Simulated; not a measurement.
# Changing one interface of Au/MgO/Ag, part 6 of 6

Aim: how does a layer inserted at one face change the conductance of Au/MgO/Ag? The lower electrode is Au fcc(111), the upper one Ag fcc(111); the barrier is MgO rock salt(111) (O and Mg faces). In the first transport cell, after relaxation, the nearest pair of electrode and barrier is Au–O at 2.10 Å, along the normal, at the lower face and Ag–Mg at 2.68 Å, along the normal, at the upper one. Added layers are forced onto the same net, whatever their own spacing. All share a net of side 3.005 Å, which strains the lower electrode by +2.2 %, the upper one by +2.4 % and the barrier by +0.0 %, against typed lattice constants near PBE's. The first steps treat the bulk electrodes alone.

PBE DFT, plane waves, PAW files (the session's first sound run).

So far, transmission at the Fermi level (a spin, zone mean): step 5 (the open system: T(E), inserted clean, atomic planes in the barrier 6) 0.00171; step 6 (conductance on a fine mesh, inserted clean, atomic planes in the barrier 6) 0.00174; step 8 (the open system: T(E), inserted 2 monolayer of Li at the left face, gap between …) 1.1e-4; step 9 (conductance on a fine mesh, inserted 2 monolayer of Li at the left face, gap …) 1.1e-4. Also channels of the lower lead: step 5 0.824; step 6 0.854.

## (10) Relaxation, 15 atoms, spin collinear, start atoms

This step: PBE DFT, plane waves, PAW files.

System of this step: Au/1 monolayer of Mn/MgO/Ag. The cell holds 15 atoms: 4 Au, 1 Mn, 3 O, 3 Mg and 4 Ag. Cell: a = 3.005 Å, b = 3.005 Å, c = 43.506 Å, α = 90.0°, β = 90.0°, γ = 120.0°. Vacuum lies along c.

The new interface needs a relaxation of its own, since bond lengths at the faces set the dipole and the overlap. A short slab in vacuum serves: only the barrier and the layers next to it are taken over, and later cells can add or drop layers in the barrier's middle. The dipole correction removes the field that unlike faces would set up across the vacuum.

input.yaml

```yaml
crystal:
  lattice:
    - [3.005, 0.0, 0.0]
    - [-1.5025, 2.6024063384, 0.0]
    - [0.0, 0.0, 43.5060404546]
  atoms:
    - { symbol: Au, position: [0.0, 0.0, 0.1838825119] }
    - { symbol: Au, position: [0.33333333, 0.66666667, 0.2382547443] }
    - { symbol: Au, position: [0.66666667, 0.33333333, 0.2926269768] }
    - { symbol: Au, position: [0.0, 0.0, 0.3469992093] }
    - { symbol: Mn, position: [0.33333333, 0.66666667, 0.3975145901], spin: 3.5 }
    - { symbol: O, position: [0.33333333, 0.66666667, 0.4457837495] }
    - { symbol: Mg, position: [0.66666667, 0.33333333, 0.4739850649] }
    - { symbol: O, position: [0.0, 0.0, 0.5021863803] }
    - { symbol: Mg, position: [0.33333333, 0.66666667, 0.5303876957] }
    - { symbol: O, position: [0.66666667, 0.33333333, 0.5585890111] }
    - { symbol: Mg, position: [0.0, 0.0, 0.5867903265] }
    - { symbol: Ag, position: [0.0, 0.0, 0.6536775901] }
    - { symbol: Ag, position: [0.33333333, 0.66666667, 0.7078242228] }
    - { symbol: Ag, position: [0.66666667, 0.33333333, 0.7619708555] }
    - { symbol: Ag, position: [0.0, 0.0, 0.8161174881] }
magnetization:
  spin_polarized: true
kpoints:
  mp_grid: { grid: [12, 12, 1] }
scf:
  occupations: { method: fermi_dirac, width: 0.1 }
  max_iter: 150
hamiltonian:
  xc: pbe
efield:
  axis: 3
  dipole_correction: true
relax:
  f_tol: 0.04
  max_steps: 60
output:
  forces: true
```

Run with:

```
$ dft run input.yaml --threads 4 --pin off --max-ram 12288MiB --backend cpu --events-out ev --progress --plain --runs-dir out
```

Numbers of over 12 decimals in the logs are rounded to 6 here.

The log of the run:

```text
[...]
Crystal: 15 atoms, lattice volume = 340.227 Å³
Basis set: ecut = 420 eV, 6409 PW (Γ), exchange–correlation on 48×48×600 points (8 copies of the dense FFT grid, shifted against one another)
Bands: 132, of which v1, the nominal top of the filled ones, is band 108 counted from 1 (107 counted from 0)
[...]
- { symbol: Mg, position: [0.333333, 0.666667, 0.526544] }
    - { symbol: O, position: [0.666667, 0.333333, 0.558912] }
    - { symbol: Mg, position: [-3.207310957558175e-17, -1.7270135943208963e-17, 0.583878] }
[...]
- { symbol: Ag, position: [0.333333, 0.666667, 0.699044] }
    - { symbol: Ag, position: [0.666667, 0.333333, 0.752560] }
[...]
[key lines of the parts left out:]
SCF converged after 7 iterations
Magnetization: 4.1116 μB (109.5558 up, 105.4442 down)
Free energy (F): -94337.769245 eV
Fermi energy:    8.219213 eV
Dipole field:    D = 0.017366 V/Å  (p = 0.032653 e·Å, saw-weighted, corrected)
Work function:   Φ+ = 4.3573 eV   Φ− = 5.1128 eV
```

Elapsed: 5.2 min, on 4 threads of Arm Neoverse V2, shared host; peak memory 2 GiB; 20 min of CPU time.

Relaxation path:

| step | energy less that of the first step (eV) | largest force component (eV/Å) |
| --- | --- | --- |
| 1 | 0.0000 | 2.5422 |
| 2 | -0.7073 | 1.3703 |
| 3 | -0.9155 | 1.5502 |
| 4 | -1.0174 | 0.4944 |
| 5 | -1.0313 | 0.3067 |
| 6 | -1.0428 | 0.0830 |
| 7 | -1.0432 | 0.0539 |
| 8 | -1.0435 | 0.0057 |

The run keeps the 6 symmetry operations that it works with, so distortions that break them were not tested.

The atoms that moved most (Å):

| atom | dx | dy | dz | length |
| --- | --- | --- | --- | --- |
| Au1 | 0.000 | 0.000 | 0.469 | 0.469 |
| Au2 | 0.000 | 0.000 | 0.449 | 0.449 |
| Ag15 | 0.000 | 0.000 | -0.441 | 0.441 |
| Ag14 | 0.000 | 0.000 | -0.409 | 0.409 |
| Au4 | 0.000 | 0.000 | 0.402 | 0.402 |
| Au3 | 0.000 | 0.000 | 0.400 | 0.400 |
| Ag12 | 0.000 | 0.000 | -0.392 | 0.392 |
| Ag13 | 0.000 | 0.000 | -0.382 | 0.382 |

The largest force component on a free atom ends at 0.0057 eV/Å. The work functions of the outer faces are 5.11 and 4.36 eV.

## (11) T(E) of the junction, inserted 1 monolayer of Mn at the left face, gap between the electrodes 12.55 Å

This step: PBE DFT, plane waves, PAW files; ballistic transmission by layer matching between semi-infinite leads.

System of this step: Au/1 monolayer of Mn/MgO/Ag. The cell holds 23 atoms: 8 Au, 1 Mn, 3 O, 3 Mg and 8 Ag. Its edges and angles: a = 3.005 Å, b = 3.005 Å, c = 59.321 Å, α = 90.0°, β = 90.0°, γ = 120.0°. Regions: left electrode, 8 atoms (8 Au); barrier, 7 atoms (1 Mn, 3 O and 3 Mg); right electrode, 8 atoms (8 Ag). Vacuum lies along c.

A wide window again for the changed junction, to set beside the clean one.

input.yaml

```yaml
crystal:
  lattice:
    - [3.005, 0.0, 0.0]
    - [-1.5025, 2.6024063384, 0.0]
    - [0.0, 0.0, 59.3211970884]
  atoms:
    - { symbol: Au, position: [0.66666667, 0.33333333, 0.1180016646] }
    - { symbol: Au, position: [0.0, 0.0, 0.1572554987] }
    - { symbol: Au, position: [0.33333333, 0.66666667, 0.1965093329] }
    - { symbol: Au, position: [0.66666667, 0.33333333, 0.2357631671] }
    - { symbol: Au, position: [0.0, 0.0, 0.2750170013] }
    - { symbol: Au, position: [0.33333333, 0.66666667, 0.3142708355] }
    - { symbol: Au, position: [0.66666667, 0.33333333, 0.3535246696] }
    - { symbol: Au, position: [0.0, 0.0, 0.3934451478] }
    - { symbol: Mn, position: [0.33333333, 0.66666667, 0.4290114773], spin: 3.5 }
    - { symbol: O, position: [0.33333333, 0.66666667, 0.4602113986] }
    - { symbol: Mg, position: [0.66666667, 0.33333333, 0.4765619184] }
    - { symbol: O, position: [0.0, 0.0, 0.5004017478] }
    - { symbol: Mg, position: [0.33333333, 0.66666667, 0.5183387332] }
    - { symbol: O, position: [0.66666667, 0.33333333, 0.5420771104] }
    - { symbol: Mg, position: [0.0, 0.0, 0.5603870206] }
    - { symbol: Ag, position: [0.0, 0.0, 0.6049629965] }
    - { symbol: Ag, position: [0.33333333, 0.66666667, 0.6448496773] }
    - { symbol: Ag, position: [0.66666667, 0.33333333, 0.6843744537] }
    - { symbol: Ag, position: [0.0, 0.0, 0.72389923] }
    - { symbol: Ag, position: [0.33333333, 0.66666667, 0.7634240064] }
    - { symbol: Ag, position: [0.66666667, 0.33333333, 0.8029487827] }
    - { symbol: Ag, position: [0.0, 0.0, 0.8424735591] }
    - { symbol: Ag, position: [0.33333333, 0.66666667, 0.8819983354] }
magnetization:
  spin_polarized: true
kpoints:
  mp_grid: { grid: [12, 12, 1] }
scf:
  occupations: { method: fermi_dirac, width: 0.1 }
  max_iter: 150
hamiltonian:
  xc: pbe
output:
  transmission:
    kmesh: [18, 18]
    e_range: [-3, 3]
    de: 0.1
    leads: [[3, 4], [19, 20]]
  dos: { projected: true, e_range: [-6, 5], de: 0.05 }
  write_potential: true
  write_density: true
  volumetric_format: npy
```

The log of the run:

```text
[...]
Crystal: 23 atoms, lattice volume = 463.905 Å³
Basis set: ecut = 420 eV, 8755 PW (Γ)
Bands: 223, of which v1, the nominal top of the filled ones, is band 184 counted from 1 (183 counted from 0)
Symmetry: 6 space group operations
[...]
k-points: 19 of 144 (time reversal used)
[...]
Starting moments: Σ|m| = 3.5 μB on 1 of 23 sites
[...]
points     : 37, standing for a mesh of 18 x 18
[...]
channels       : 8.240741e-1 up, 8.240741e-1 down
[...]
slowest decay  : 0.0739 /Å at (0.0000, 0.0000)
[...]
channels       : 8.271605e-1 up, 8.271605e-1 down
[...]
slowest decay  : 0.2447 /Å at (0.4444, 0.1111)
  junction   : crystal 0 to crystal 1, 14.45 to 43.42 Å
    transmission   : 1.027000e-3 up, 5.169279e-4 down
[...]
[key lines of the parts left out:]
SCF converged after 13 iterations
Magnetization: 4.1911 μB (185.5956 up, 181.4044 down)
Free energy (F): -177297.306811 eV
Fermi energy:    11.707963 eV
```

Wall time 6.4 min (4 threads); peak memory 5.1 GiB.

At the Fermi level the transmission is 0.0010 (up) and 5.2e-4 (down), as a zone mean for one spin on this coarse mesh. In the worse lead the potential repeats within 40 meV, which the program flags as too much for a lead, so G carries that doubt.

## (12) Conductance on a fine mesh, inserted 1 monolayer of Mn at the left face, gap between the electrodes 12.55 Å

The conductance of the changed junction, on the mesh and energies of the first conductance run.

input.yaml, as its differences from that of step 11:

```diff
@@ -40,9 +40,5 @@
   transmission:
-    kmesh: [18, 18]
-    e_range: [-3, 3]
-    de: 0.1
+    kmesh: [36, 36]
+    e_range: [-0.26, 0.27]
+    de: 0.0375
     leads: [[3, 4], [19, 20]]
-  dos: { projected: true, e_range: [-6, 5], de: 0.05 }
-  write_potential: true
-  write_density: true
-  volumetric_format: npy
```

The log of the run:

```text
[...]
Crystal: 23 atoms, lattice volume = 463.905 Å³
Basis set: ecut = 420 eV, 8755 PW (Γ)
Bands: 223, of which v1, the nominal top of the filled ones, is band 184 counted from 1 (183 counted from 0)
Symmetry: 6 space group operations
[...]
k-points: 19 of 144 (time reversal used)
[...]
Starting moments: Σ|m| = 3.5 μB on 1 of 23 sites
[...]
slowest decay  : 0.0557 /Å at (0.0278, 0.0000)
[...]
filled         : 53.8 meV under the level at which it is neutral
    channels       : 8.595679e-1 up, 8.595679e-1 down
[...]
slowest decay  : 0.2440 /Å at (0.4444, 0.1111)
  junction   : crystal 0 to crystal 1, 14.45 to 43.42 Å
    transmission   : 1.307307e-3 up, 5.375049e-4 down
[...]
resistance     : 1.1190e0 Ω µm² beyond half of each lead's own
[key lines of the parts left out:]
SCF converged after 13 iterations
Magnetization: 4.1911 μB (185.5956 up, 181.4044 down)
Free energy (F): -177297.306811 eV
Fermi energy:    11.707963 eV
```

The job ended after 6 min (4 threads; peak memory 4 GiB).

Each spin. Transmission, zone mean against energy, zero at the Fermi level:

| energy (eV) | transmission, up | transmission, down |
| --- | --- | --- |
| -0.260 | 0.00281 | 3.2e-4 |
| -0.223 | 0.00207 | 3.5e-4 |
| -0.185 | 0.00171 | 3.8e-4 |
| -0.147 | 0.00161 | 4.0e-4 |
| -0.110 | 0.00162 | 4.5e-4 |
| -0.072 | 0.00151 | 4.9e-4 |
| -0.035 | 0.00133 | 5.1e-4 |
| 0.003 | 0.00131 | 5.4e-4 |
| 0.040 | 0.00113 | 5.5e-4 |
| 0.077 | 1.0e-3 | 5.7e-4 |
| 0.115 | 9.2e-4 | 5.8e-4 |
| 0.152 | 8.5e-4 | 5.9e-4 |
| 0.190 | 8.0e-4 | 5.9e-4 |
| 0.228 | 7.6e-4 | 5.9e-4 |
| 0.265 | 7.2e-4 | 5.9e-4 |

G = 8.9e11 S/m² (1/G = 1.12 Ω µm²), 0.52 times the clean junction. The largest error estimate is 28 %, from the leads' potential steps. In the worse lead the potential repeats within 40 meV, which the program flags as too much for a lead, so G carries that doubt.

## (13) The runs side by side

This step: Conductance with and without an inserted layer.

No new run: the results side by side.

Ladder, by row:

| level | run | G (S/m²) | resistance beyond half of each lead's own (Ω µm²) | core seconds |
| --- | --- | --- | --- | --- |
| clean | converged | 1.72e12 | 0.5808 | 503 |
| 2 monolayer of Li at the left face | converged | - | - | 611.4 |
| 1 monolayer of Mn at the left face | converged | 8.93e11 | 1.119 | 1391 |

## (14) The same cell, other settings

This step: PBE DFT, plane waves, PAW files; ballistic transmission by layer matching between semi-infinite leads; changed: kpoints.mp_grid.grid = [12, 11, 2].

System of this step: Au/MgO/Ag. The cell holds 22 atoms: 8 Au, 3 O, 3 Mg and 8 Ag. Its edges and angles: a = 3.005 Å, b = 3.005 Å, c = 57.361 Å, α = 90.0°, β = 90.0°, γ = 120.0°. Regions: left electrode, 8 atoms (8 Au); barrier, 6 atoms (3 O and 3 Mg); right electrode, 8 atoms (8 Ag). Vacuum lies along c.

This run repeats an earlier one, its twin (the spectrum run, 6 atomic planes between the electrodes, clean), with one setting changed (kpoints.mp_grid.grid; files written aside). The setting was drawn as a possible misstep, on purpose. Where the input is shown as a difference, that is against the step before, not the twin.

input.yaml

```yaml
crystal:
  lattice:
    - [3.005, 0.0, 0.0]
    - [-1.5025, 2.6024063384, 0.0]
    - [0.0, 0.0, 57.3612391973]
  atoms:
    - { symbol: Au, position: [0.66666667, 0.33333333, 0.1220336258] }
    - { symbol: Au, position: [0.0, 0.0, 0.1626287117] }
    - { symbol: Au, position: [0.33333333, 0.66666667, 0.2032237977] }
    - { symbol: Au, position: [0.66666667, 0.33333333, 0.2438188836] }
    - { symbol: Au, position: [0.0, 0.0, 0.2844139695] }
    - { symbol: Au, position: [0.33333333, 0.66666667, 0.3250090554] }
    - { symbol: Au, position: [0.66666667, 0.33333333, 0.3656041413] }
    - { symbol: Au, position: [0.0, 0.0, 0.4054079104] }
    - { symbol: O, position: [0.0, 0.0, 0.4419693266] }
    - { symbol: Mg, position: [0.33333333, 0.66666667, 0.4571498564] }
    - { symbol: O, position: [0.66666667, 0.33333333, 0.4836635928] }
    - { symbol: Mg, position: [0.0, 0.0, 0.5007879905] }
    - { symbol: O, position: [0.33333333, 0.66666667, 0.5272064489] }
    - { symbol: Mg, position: [0.66666667, 0.33333333, 0.5446690022] }
    - { symbol: Ag, position: [0.66666667, 0.33333333, 0.5913963987] }
    - { symbol: Ag, position: [0.0, 0.0, 0.6327146592] }
    - { symbol: Ag, position: [0.33333333, 0.66666667, 0.673589945] }
    - { symbol: Ag, position: [0.66666667, 0.33333333, 0.7144652308] }
    - { symbol: Ag, position: [0.0, 0.0, 0.7553405167] }
    - { symbol: Ag, position: [0.33333333, 0.66666667, 0.7962158025] }
    - { symbol: Ag, position: [0.66666667, 0.33333333, 0.8370910884] }
    - { symbol: Ag, position: [0.0, 0.0, 0.8779663742] }
kpoints:
  mp_grid: { grid: [12, 11, 2] }
scf:
  occupations: { method: fermi_dirac, width: 0.1 }
  max_iter: 150
hamiltonian:
  xc: pbe
output:
  transmission:
    kmesh: [18, 18]
    e_range: [-3, 3]
    de: 0.1
    leads: [[3, 4], [18, 19]]
  dos: { projected: true, e_range: [-6, 5], de: 0.05 }
  write_potential: true
  write_density: true
  volumetric_format: npy
```

The log of the run:

```text
Warning: crystal.symmetry: narrowed to the stabiliser of the k-point mesh — unitary ops 6 → 1; excluded 5 operations that carry a point of the 12×11×2 mesh (shift [0, 0, 0]) off the mesh (the run samples exactly the mesh kpoints.mp_grid names, as under crystal.symmetry.detect: false, and its converged state has the mesh's symmetry, not the crystal's; ε∞, the Born charges and the force constants of a linear response (`dielectric:` by the response, `phonons.method: dfpt`) are averaged over those of the crystal's operations that the state keeps within a tolerance, where `mesh_tensors`, `unaveraged_element` or `gamma_mean_max_change_ev_ang2` stands beside them; [rest of the remark cut]
Engine: dft, aarch64-unknown-linux-gnu
Pseudopotentials: kind: paw
Pseudopotential: Au, paw, valence charge 19, recommended cutoff 420 eV (normal), Au.paw
Pseudopotential: O, paw, valence charge 6, recommended cutoff 420 eV (normal), O.paw
Pseudopotential: Mg, paw, valence charge 10, recommended cutoff 420 eV (normal), Mg.paw
Pseudopotential: Ag, paw, valence charge 19, recommended cutoff 420 eV (normal), Ag.paw
Functional definition: PBE
  parameter kappa = 0.804
  parameter beta = 0.066725
  exchange = pbe_x(kappa = kappa, mu = beta*pi^2/3)
  correlation = pbe_c(beta = beta)
Crystal: 22 atoms, lattice volume = 448.578 Å³
Basis set: ecut = 420 eV, 8483 PW (Γ)
Bands: 212, of which v1, the nominal top of the filled ones, is band 176 counted from 1 (175 counted from 0)
Symmetry: 1 space group operations
k-points: 134 of 264 (time reversal used)
Non-local potential: Au, projectors of the file, l = 0: 3, l = 1: 2, l = 2: 2, l = 3: 1
Non-local potential: O, projectors of the file, l = 0: 2, l = 1: 2, l = 2: 1
Non-local potential: Mg, projectors of the file, l = 0: 3, l = 1: 2, l = 2: 1
Non-local potential: Ag, projectors of the file, l = 0: 3, l = 1: 2, l = 2: 2, l = 3: 1
PAW form: soft (Blöchl's): semilocal exchange-correlation on the pseudo side does not see the compensation charge
PAW one-centre angular grid: Au, 590 points (default); XC on 64 Gauss nodes
PAW one-centre angular grid: O, 110 points (default); XC on 64 Gauss nodes
PAW one-centre angular grid: Mg, 110 points (default); XC on 64 Gauss nodes
PAW one-centre angular grid: Ag, 590 points (default); XC on 64 Gauss nodes
Initial density: superposition of atomic densities (neutral atoms: chi_scale 0, normalization atom), corrected by the library's trained network
Initial wavefunctions: pseudopotential atomic-orbital guess
Functional: x = pbe(κ = 0.804, μ = 0.219515), c = pbe(β = 0.066725)
SCF iter   1: F=—  HF=-173399.076998 eV  |F-HF|=—  |Δ(HF+E_count)|=         —  Δρ=1.31e-2  dr2=2.57e2  ethr=1.77e-3  ⟨swp⟩=6.0  Hψ=106525  notcnv=0  defer=1837
preconditioner: auto → LDOS  [metal: Δε(μ)=0.010 eV  Ē_g=10.324 eV  σ=0.100 eV  W_gap=0.03  n_scr=160 (ndim 8)  ℏωp=24.8 eV  f_vac=0.194  D(μ)=4.52/eV (n_scr^D=24)  β→1.0]
SCF iter   2: F=—  HF=-173397.746879 eV  |F-HF|=—  |Δ(HF+E_count)|=    1.33e0  Δρ=8.11e-3  dr2=1.21e1  ethr=1.77e-3  ⟨swp⟩=1.7  Hψ=33103  notcnv=0  defer=2390
SCF iter   3: F=—  HF=-173397.654839 eV  |F-HF|=—  |Δ(HF+E_count)|=   9.20e-2  Δρ=2.07e-3  dr2=8.56e-2  ethr=1.77e-3  ⟨swp⟩=1.3  Hψ=32898  notcnv=0  defer=2210
SCF iter   4: F=—  HF=-173397.651757 eV  |F-HF|=—  |Δ(HF+E_count)|=   3.08e-3  Δρ=8.95e-4  dr2=4.42e-2  ethr=2.43e-5  ⟨swp⟩=2.0  Hψ=38900  notcnv=0  defer=2429
SCF iter   5: F=—  HF=-173397.650754 eV  |F-HF|=—  |Δ(HF+E_count)|=   1.00e-3  Δρ=4.01e-4  dr2=4.67e-3  ethr=1.26e-5  ⟨swp⟩=2.0  Hψ=36344  notcnv=0  defer=2429
SCF iter   6: F=—  HF=-173397.650618 eV  |F-HF|=—  |Δ(HF+E_count)|=   1.36e-4  Δρ=1.77e-4  dr2=9.14e-4  ethr=1.33e-6  ⟨swp⟩=2.7  Hψ=37785  notcnv=0  defer=2429
SCF iter   7: F=—  HF=-173397.650582 eV  |F-HF|=—  |Δ(HF+E_count)|=   3.58e-5  Δρ=3.98e-5  dr2=1.73e-5  ethr=2.60e-7  ⟨swp⟩=2.1  Hψ=37587  notcnv=0  defer=2429
SCF iter   8: F=—  HF=-173397.651270 eV  |F-HF|=—  |Δ(HF+E_count)|=   6.88e-4  Δρ=1.31e-5  dr2=3.00e-6  ethr=4.90e-9  ⟨swp⟩=2.7  Hψ=42345  notcnv=0  defer=2429
SCF iter   9: F=—  HF=-173397.651271 eV  |F-HF|=—  |Δ(HF+E_count)|=   4.55e-7  Δρ=4.56e-6  dr2=1.86e-7  ethr=8.52e-10  ⟨swp⟩=2.0  Hψ=34953  notcnv=0  defer=2429
SCF iter  10: F=-173397.651271 eV  HF=-173397.651271 eV  |F-HF|=1.59e-8  |Δ(HF+E_count)|=   1.11e-7  Δρ=1.47e-6  dr2=3.09e-8  ethr=2.84e-11  ⟨swp⟩=13.1  Hψ=120743  notcnv=0
SCF 1 converged in 10 iterations: F = -173397.651271 eV  dr2 = 3.09e-8
[...]
```

Elapsed: 10 min, on 4 threads; peak memory 10 GiB.

The run was cut off at the time limit after its SCF cycle had converged; no result of it is taken.

The fault put into the input: a mesh that breaks the symmetry (kpoints.mp_grid.grid = [12, 11, 2]).

## (15) Outcome

- conductance, clean: 1.7e12 S/m²
- conductance, 1 monolayer of Mn at the left face: 8.9e11 S/m²

**Reading.** With 1 monolayer of Mn at the left face the conductance is 0.52 times that of the clean junction. The program's largest error estimate on these conductances is 28 %, from the leads' potential steps, in the run that gave 8.9e11 S/m². In 2 of these 2 runs a lead's potential steps by more than 25 meV, which the program flags as too much. No spin-orbit coupling, phonons, disorder or image charges enter; the interfaces are ordered, one cell wide and lattice-matched by strain. Semilocal gaps are too small, which can bring a band edge of the barrier nearer to the Fermi level than it is.

[Logs are printed without paths, hosts, clocks, repeated set-up lines and the standing remarks that a program may print on its own settings, such as how far it seeks lower states.]

[Hosts, paths, dates, database ids (printed as entryN), source tags and the programs' standing remarks are cut or masked in the printed files.]
